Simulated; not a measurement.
**Pulling apart: apex to apex contact, between Cu (111) faces with pyramids**

When does the contact break, and what does it conduct before?

Method: DFT PBE, plane waves, PAW; relaxation of a junction, electrodes held but for their tips, in the first sound run; inputs show where later runs differ.

## Step 1: Starting point

The cell holds 62 atoms: 62 Cu. Its edges and angles: a = 7.700 Å, b = 7.700 Å, c = 20.879 Å, α = 90.0°, β = 90.0°, γ = 60.0°. Electrodes: Cu (111) 3x3 face with a four-atom pyramid; the apex atoms were set 2.310 Å apart. Regions: lower lead, 31 atoms (31 Cu); upper lead, 31 atoms (31 Cu). The structure is stacked along c, and the current runs across the ab planes.

## Step 2: Relaxing the junction, displacement 0 Å

The electrodes' tips relax, while 54 atoms stay at the lead's spacing, so that the ends still repeat as a lead.

Contents of input.yaml:

```yaml
crystal:
  lattice:
    - [7.7003928471, 0.0, 0.0]
    - [3.8501964236, 6.6687358247, 0.0]
    - [0.0, 0.0, 20.8787417418]
  atoms:
    - { symbol: Cu, position: [0.722222222, 0.722222222, 0.0] }
    - { symbol: Cu, position: [0.722222222, 0.055555556, 0.0] }
    - { symbol: Cu, position: [0.722222222, 0.388888889, 0.0] }
    - { symbol: Cu, position: [0.055555556, 0.722222222, 0.0] }
    - { symbol: Cu, position: [0.055555556, 0.055555556, 0.0] }
    - { symbol: Cu, position: [0.055555556, 0.388888889, 0.0] }
    - { symbol: Cu, position: [0.388888889, 0.722222222, 0.0] }
    - { symbol: Cu, position: [0.388888889, 0.055555556, 0.0] }
    - { symbol: Cu, position: [0.388888889, 0.388888889, 0.0] }
    - { symbol: Cu, position: [0.833333333, 0.833333333, 0.100378725] }
    - { symbol: Cu, position: [0.833333333, 0.166666667, 0.100378725] }
    - { symbol: Cu, position: [0.833333333, 0.5, 0.100378725] }
    - { symbol: Cu, position: [0.166666667, 0.833333333, 0.100378725] }
    - { symbol: Cu, position: [0.166666667, 0.166666667, 0.100378725] }
    - { symbol: Cu, position: [0.166666667, 0.5, 0.100378725] }
    - { symbol: Cu, position: [0.5, 0.833333333, 0.100378725] }
    - { symbol: Cu, position: [0.5, 0.166666667, 0.100378725] }
    - { symbol: Cu, position: [0.5, 0.5, 0.100378725] }
    - { symbol: Cu, position: [0.944444444, 0.944444444, 0.20075745] }
    - { symbol: Cu, position: [0.944444444, 0.277777778, 0.20075745] }
    - { symbol: Cu, position: [0.944444444, 0.611111111, 0.20075745] }
    - { symbol: Cu, position: [0.277777778, 0.944444444, 0.20075745] }
    - { symbol: Cu, position: [0.277777778, 0.277777778, 0.20075745] }
    - { symbol: Cu, position: [0.277777778, 0.611111111, 0.20075745] }
    - { symbol: Cu, position: [0.611111111, 0.944444444, 0.20075745] }
    - { symbol: Cu, position: [0.611111111, 0.277777778, 0.20075745] }
    - { symbol: Cu, position: [0.611111111, 0.611111111, 0.20075745] }
    - { symbol: Cu, position: [0.388888889, 0.388888889, 0.301136175] }
    - { symbol: Cu, position: [0.722222222, 0.388888889, 0.301136175] }
    - { symbol: Cu, position: [0.388888889, 0.722222222, 0.301136175] }
    - { symbol: Cu, position: [0.5, 0.5, 0.39448839] }
    - { symbol: Cu, position: [0.5, 0.5, 0.505132885] }
    - { symbol: Cu, position: [0.611111111, 0.611111111, 0.5984851] }
    - { symbol: Cu, position: [0.277777778, 0.611111111, 0.5984851] }
    - { symbol: Cu, position: [0.611111111, 0.277777778, 0.5984851] }
    - { symbol: Cu, position: [0.388888889, 0.388888889, 0.698863825] }
    - { symbol: Cu, position: [0.388888889, 0.722222222, 0.698863825] }
    - { symbol: Cu, position: [0.388888889, 0.055555556, 0.698863825] }
    - { symbol: Cu, position: [0.722222222, 0.388888889, 0.698863825] }
    - { symbol: Cu, position: [0.722222222, 0.722222222, 0.698863825] }
    - { symbol: Cu, position: [0.722222222, 0.055555556, 0.698863825] }
    - { symbol: Cu, position: [0.055555556, 0.388888889, 0.698863825] }
    - { symbol: Cu, position: [0.055555556, 0.722222222, 0.698863825] }
    - { symbol: Cu, position: [0.055555556, 0.055555556, 0.698863825] }
    - { symbol: Cu, position: [0.5, 0.5, 0.79924255] }
    - { symbol: Cu, position: [0.5, 0.833333333, 0.79924255] }
    - { symbol: Cu, position: [0.5, 0.166666667, 0.79924255] }
    - { symbol: Cu, position: [0.833333333, 0.5, 0.79924255] }
    - { symbol: Cu, position: [0.833333333, 0.833333333, 0.79924255] }
    - { symbol: Cu, position: [0.833333333, 0.166666667, 0.79924255] }
    - { symbol: Cu, position: [0.166666667, 0.5, 0.79924255] }
    - { symbol: Cu, position: [0.166666667, 0.833333333, 0.79924255] }
    - { symbol: Cu, position: [0.166666667, 0.166666667, 0.79924255] }
    - { symbol: Cu, position: [0.611111111, 0.611111111, 0.899621275] }
    - { symbol: Cu, position: [0.611111111, 0.944444444, 0.899621275] }
    - { symbol: Cu, position: [0.611111111, 0.277777778, 0.899621275] }
    - { symbol: Cu, position: [0.944444444, 0.611111111, 0.899621275] }
    - { symbol: Cu, position: [0.944444444, 0.944444444, 0.899621275] }
    - { symbol: Cu, position: [0.944444444, 0.277777778, 0.899621275] }
    - { symbol: Cu, position: [0.277777778, 0.611111111, 0.899621275] }
    - { symbol: Cu, position: [0.277777778, 0.944444444, 0.899621275] }
    - { symbol: Cu, position: [0.277777778, 0.277777778, 0.899621275] }
kpoints:
  mp_grid: { grid: [2, 2, 1] }
scf:
  occupations: { method: fermi_dirac, width: 0.1 }
hamiltonian:
  xc: pbe
relax:
  constraints:
    - { sites: [0, 1, 2, 3, 4, 5, 6, 7, 8, 9, 10, 11, 12, 13, 14, 15, 16, 17, 18, 19, 20, 21, 22, 23, 24, 25, 26, 35, 36, 37, 38, 39, 40, 41, 42, 43, 44, 45, 46, 47, 48, 49, 50, 51, 52, 53, 54, 55, 56, 57, 58, 59, 60, 61] }
  f_tol: 0.05
  max_steps: 45
```

The run is started by

```bash
$ dft run input.yaml --threads 16 --pin off --max-ram 61440MiB --backend cuda --events-out ev --progress --plain --runs-dir out --max-vram 78GiB
```

Numbers of over 12 decimals in the logs are rounded to 6 here.

What it wrote:

```text
Engine: dft, aarch64-unknown-linux-gnu
Pseudopotentials: kind: paw
Pseudopotential: Cu, paw, valence charge 19, recommended cutoff 420 eV (normal), Cu.paw
Functional definition: PBE
  parameter kappa = 0.804
  parameter beta = 0.066725
  exchange = pbe_x(kappa = kappa, mu = beta*pi^2/3)
  correlation = pbe_c(beta = beta)
[...]
Crystal: 62 atoms, lattice volume = 1072.163 Å³
Basis set: ecut = 420 eV, 20955 PW (Γ), exchange–correlation on 108×108×288 points (8 copies of the dense FFT grid, shifted against one another)
Bands: 707, of which v1, the nominal top of the filled ones, is band 589 counted from 1 (588 counted from 0)
Symmetry: 12 space group operations
Space group: P-3m1 (ITA 164), of the structure as read, at distance tolerance 1.0e-4 Å
k-points: 2 of 4
Non-local potential: Cu, projectors of the file, l = 0: 3, l = 1: 2, l = 2: 3, l = 3: 1
PAW form: soft (Blöchl's): semilocal exchange-correlation on the pseudo side does not see the compensation charge
PAW one-centre angular grid: Cu, 590 points (default); XC on 64 Gauss nodes
Initial density: superposition of atomic densities (neutral atoms: chi_scale 0, normalization atom), corrected by the library's trained network
Initial wavefunctions: pseudopotential atomic-orbital guess
[...]
Functional: x = pbe(κ = 0.804, μ = 0.219515), c = pbe(β = 0.066725)
SCF iter   1: F=—  HF=-410746.224169 eV  |F-HF|=—  |Δ(HF+E_count)|=         —  Δρ=3.45e-3  dr2=3.58e-1  ethr=1.77e-3  ⟨swp⟩=5.5  Hψ=5079  notcnv=0  defer=125
preconditioner: auto → LDOS  [metal: Δε(μ)=0.054 eV  Ē_g=8.834 eV  σ=0.100 eV  W_gap=0.13  n_scr=396 (ndim 8)  ℏωp=29.6 eV  f_vac=0.275  D(μ)=30.42/eV (n_scr^D=212)  β→1.0]
SCF iter   2: F=—  HF=-410746.257984 eV  |F-HF|=—  |Δ(HF+E_count)|=   3.38e-2  Δρ=6.29e-3  dr2=2.89e-1  ethr=3.04e-5  ⟨swp⟩=2.0  Hψ=2756  notcnv=0  defer=173
[...]
SCF iter   7: F=-410746.212964 eV  HF=-410746.213009 eV  |F-HF|=4.46e-5  |Δ(HF+E_count)|=   2.93e-5  Δρ=8.41e-5  dr2=5.08e-5  ethr=5.31e-9  ⟨swp⟩=4.0  Hψ=6157  notcnv=0
SCF 1 converged in 7 iterations: F = -410746.212964 eV  dr2 = 5.08e-5
  greatest PAW one-centre occupation: 1.000 electrons in one spin orbital (limit 2), on the Cu atom at site 34 (counted from 0), in its partial waves of l = 0
relax step   1: F+E_penalty+E_count = -410746.21296405 eV  Δ(F+E_penalty+E_count) = +0.000e0 eV  max|allowed force component| = 5.455e-1 eV/Å  Δτ_max = 0.0000 Å  (7 SCF iters, dr2 threshold 6.25e-5 eV, accepted)
[...]
iter 1 solved again at ethr=7.38e-6 eV; its pass at ethr=3.10e-3 eV (dr2=8.70e-2 eV) is discarded
SCF iter   1: F=—  HF=-410746.413818 eV  |F-HF|=—  |Δ(HF+E_count)|=         —  Δρ=3.57e-3  dr2=8.37e-2  ethr=7.38e-6  ⟨swp⟩=3.0  Hψ=4485  notcnv=0  defer=172
preconditioner: auto → LDOS  [metal: Δε(μ)=0.054 eV  Ē_g=8.865 eV  σ=0.100 eV  W_gap=0.13  n_scr=396 (ndim 8)  ℏωp=29.6 eV  f_vac=0.276  D(μ)=30.76/eV (n_scr^D=212)  β→1.0]
SCF iter   2: F=—  HF=-410746.444958 eV  |F-HF|=—  |Δ(HF+E_count)|=   3.11e-2  Δρ=5.82e-3  dr2=2.09e-1  ethr=7.11e-6  ⟨swp⟩=2.0  Hψ=2367  notcnv=0  defer=172  recentre
[...]
SCF iter   7: F=-410746.404190 eV  HF=-410746.404195 eV  |F-HF|=4.78e-6  |Δ(HF+E_count)|=   2.06e-6  Δρ=3.00e-5  dr2=8.02e-6  ethr=1.58e-9  ⟨swp⟩=5.0  Hψ=4650  notcnv=0
SCF 2 converged in 7 iterations: F = -410746.404190 eV  dr2 = 8.02e-6
relax step   2: F+E_penalty+E_count = -410746.40419009 eV  Δ(F+E_penalty+E_count) = -1.912e-1 eV  max|allowed force component| = 3.154e-1 eV/Å  Δτ_max = 0.0573 Å  (7 SCF iters, dr2 threshold 1.86e-5 eV, accepted)
[...]
SCF iter   1: F=—  HF=-410746.508736 eV  |F-HF|=—  |Δ(HF+E_count)|=         —  Δρ=4.63e-3  dr2=1.48e-1  ethr=1.11e-4  ⟨swp⟩=5.0  Hψ=3238  notcnv=0  defer=172
[...]
SCF iter   8: F=-410746.483929 eV  HF=-410746.483933 eV  |F-HF|=3.77e-6  |Δ(HF+E_count)|=   1.05e-7  Δρ=2.35e-5  dr2=6.02e-6  ethr=5.28e-10  ⟨swp⟩=3.0  Hψ=5810  notcnv=0
SCF 3 converged in 8 iterations: F = -410746.483929 eV  dr2 = 6.02e-6
  greatest PAW one-centre occupation: 1.000 electrons in one spin orbital (limit 2), on the Cu atom at site 27 (counted from 0), in its partial waves of l = 0
relax step   3: F+E_penalty+E_count = -410746.48392875 eV  Δ(F+E_penalty+E_count) = -7.974e-2 eV  max|allowed force component| = 5.247e-2 eV/Å  Δτ_max = 0.0712 Å  (8 SCF iters, dr2 threshold 6.22e-6 eV, accepted)
[...]
SCF 4 converged in 7 iterations: F = -410746.485298 eV  dr2 = 8.02e-8
relax step   4: F+E_penalty+E_count = -410746.48529802 eV  Δ(F+E_penalty+E_count) = -1.369e-3 eV  max|allowed force component| = 1.785e-2 eV/Å  Δτ_max = 0.0077 Å  (7 SCF iters, accepted)
SCF converged after 7 iterations
[...]
- { symbol: Cu, position: [0.722222, 0.388889, 0.0] }
    - { symbol: Cu, position: [0.055556, 0.722222, 0.0] }
    - { symbol: Cu, position: [0.055556, 0.055556, 0.0] }
    - { symbol: Cu, position: [0.055556, 0.388889, 0.0] }
    - { symbol: Cu, position: [0.388889, 0.722222, 0.0] }
    - { symbol: Cu, position: [0.388889, 0.055556, 0.0] }
    - { symbol: Cu, position: [0.388889, 0.388889, 0.0] }
    - { symbol: Cu, position: [0.833333, 0.833333, 0.100379] }
    - { symbol: Cu, position: [0.833333, 0.166667, 0.100379] }
    - { symbol: Cu, position: [0.833333333, 0.500000, 0.100379] }
    - { symbol: Cu, position: [0.166667, 0.833333, 0.100379] }
    - { symbol: Cu, position: [0.166667, 0.166667, 0.100379] }
    - { symbol: Cu, position: [0.166667, 0.500000, 0.100379] }
    - { symbol: Cu, position: [0.500000, 0.833333, 0.100379] }
    - { symbol: Cu, position: [0.5, 0.166667, 0.100379] }
    - { symbol: Cu, position: [0.5, 0.500000, 0.100379] }
    - { symbol: Cu, position: [0.944444, 0.944444, 0.200757] }
    - { symbol: Cu, position: [0.944444444, 0.277778, 0.200757] }
    - { symbol: Cu, position: [0.944444, 0.611111, 0.200757] }
    - { symbol: Cu, position: [0.277778, 0.944444, 0.200757] }
    - { symbol: Cu, position: [0.277778, 0.277778, 0.200757] }
    - { symbol: Cu, position: [0.277778, 0.611111, 0.200757] }
    - { symbol: Cu, position: [0.611111, 0.944444, 0.200757] }
    - { symbol: Cu, position: [0.611111111, 0.277778, 0.200757] }
    - { symbol: Cu, position: [0.611111, 0.611111, 0.200757] }
    - { symbol: Cu, position: [0.392271, 0.392271, 0.295752] }
    - { symbol: Cu, position: [0.715458, 0.392271, 0.295752] }
    - { symbol: Cu, position: [0.392271, 0.715458, 0.295752] }
    - { symbol: Cu, position: [0.5, 0.500000, 0.391671] }
    - { symbol: Cu, position: [0.5, 0.500000, 0.507951] }
    - { symbol: Cu, position: [0.607729, 0.607729, 0.603869] }
    - { symbol: Cu, position: [0.284542, 0.607729, 0.603869] }
    - { symbol: Cu, position: [0.607729, 0.284542, 0.603869] }
    - { symbol: Cu, position: [0.388889, 0.388889, 0.698863825] }
    - { symbol: Cu, position: [0.388889, 0.722222, 0.698863825] }
    - { symbol: Cu, position: [0.388889, 0.055556, 0.698863825] }
    - { symbol: Cu, position: [0.722222, 0.388889, 0.698863825] }
    - { symbol: Cu, position: [0.722222, 0.722222, 0.698863825] }
    - { symbol: Cu, position: [0.722222, 0.055556, 0.698863825] }
    - { symbol: Cu, position: [0.055556, 0.388889, 0.698863825] }
[...]
- { symbol: Cu, position: [0.166667, 0.500000, 0.799243] }
    - { symbol: Cu, position: [0.166667, 0.833333, 0.799243] }
    - { symbol: Cu, position: [0.166667, 0.166667, 0.799243] }
    - { symbol: Cu, position: [0.611111, 0.611111, 0.899621] }
    - { symbol: Cu, position: [0.611111, 0.944444, 0.899621] }
    - { symbol: Cu, position: [0.611111111, 0.277778, 0.899621] }
    - { symbol: Cu, position: [0.944444, 0.611111, 0.899621] }
    - { symbol: Cu, position: [0.944444, 0.944444, 0.899621] }
    - { symbol: Cu, position: [0.944444444, 0.277778, 0.899621] }
    - { symbol: Cu, position: [0.277778, 0.611111, 0.899621] }
    - { symbol: Cu, position: [0.277778, 0.944444, 0.899621] }
    - { symbol: Cu, position: [0.277778, 0.277778, 0.899621] }
```

The job ended after 3.4 s (1 × NVIDIA GB200 with 16 threads of Arm Neoverse V2, shared host; peak memory 1.6 GiB).

Step by step:

```
step  energy less that of the first step (eV)  largest force component (eV/Å)
   1                                   0.0000                          0.5455
   2                                  -0.1912                          0.3154
   3                                  -0.2710                          0.0525
   4                                  -0.2723                          0.0178
```

Forces are held to the 12 operations that the run works with; a distortion that breaks them can't arise in this run.

The atoms that moved most (Å):

| atom | dx | dy | dz | length |
| --- | --- | --- | --- | --- |
| Cu30 | 0.000 | -0.045 | -0.112 | 0.121 |
| Cu29 | -0.039 | 0.023 | -0.112 | 0.121 |
| Cu28 | 0.039 | 0.023 | -0.112 | 0.121 |
| Cu35 | 0.000 | 0.045 | 0.112 | 0.121 |
| Cu33 | -0.039 | -0.023 | 0.112 | 0.121 |
| Cu34 | 0.039 | -0.023 | 0.112 | 0.121 |
| Cu31 | 0.000 | 0.000 | -0.059 | 0.059 |
| Cu32 | 0.000 | 0.000 | 0.059 | 0.059 |

Numbers from this step:

```
energy at zero smearing : -410745.9960 eV
```

The largest force component on a free atom ends at 0.018 eV/Å, under the limit of 0.05. The apex atoms end 2.43 Å apart.

(Continued in part 2 of 7.)

[Logs are printed without paths, hosts, clocks, repeated set-up lines and the standing remarks that a program may print on its own settings, such as how far it seeks lower states.]

[Hosts, paths, dates, database ids (printed as entryN), source tags and the programs' standing remarks are cut or masked in the printed files.]
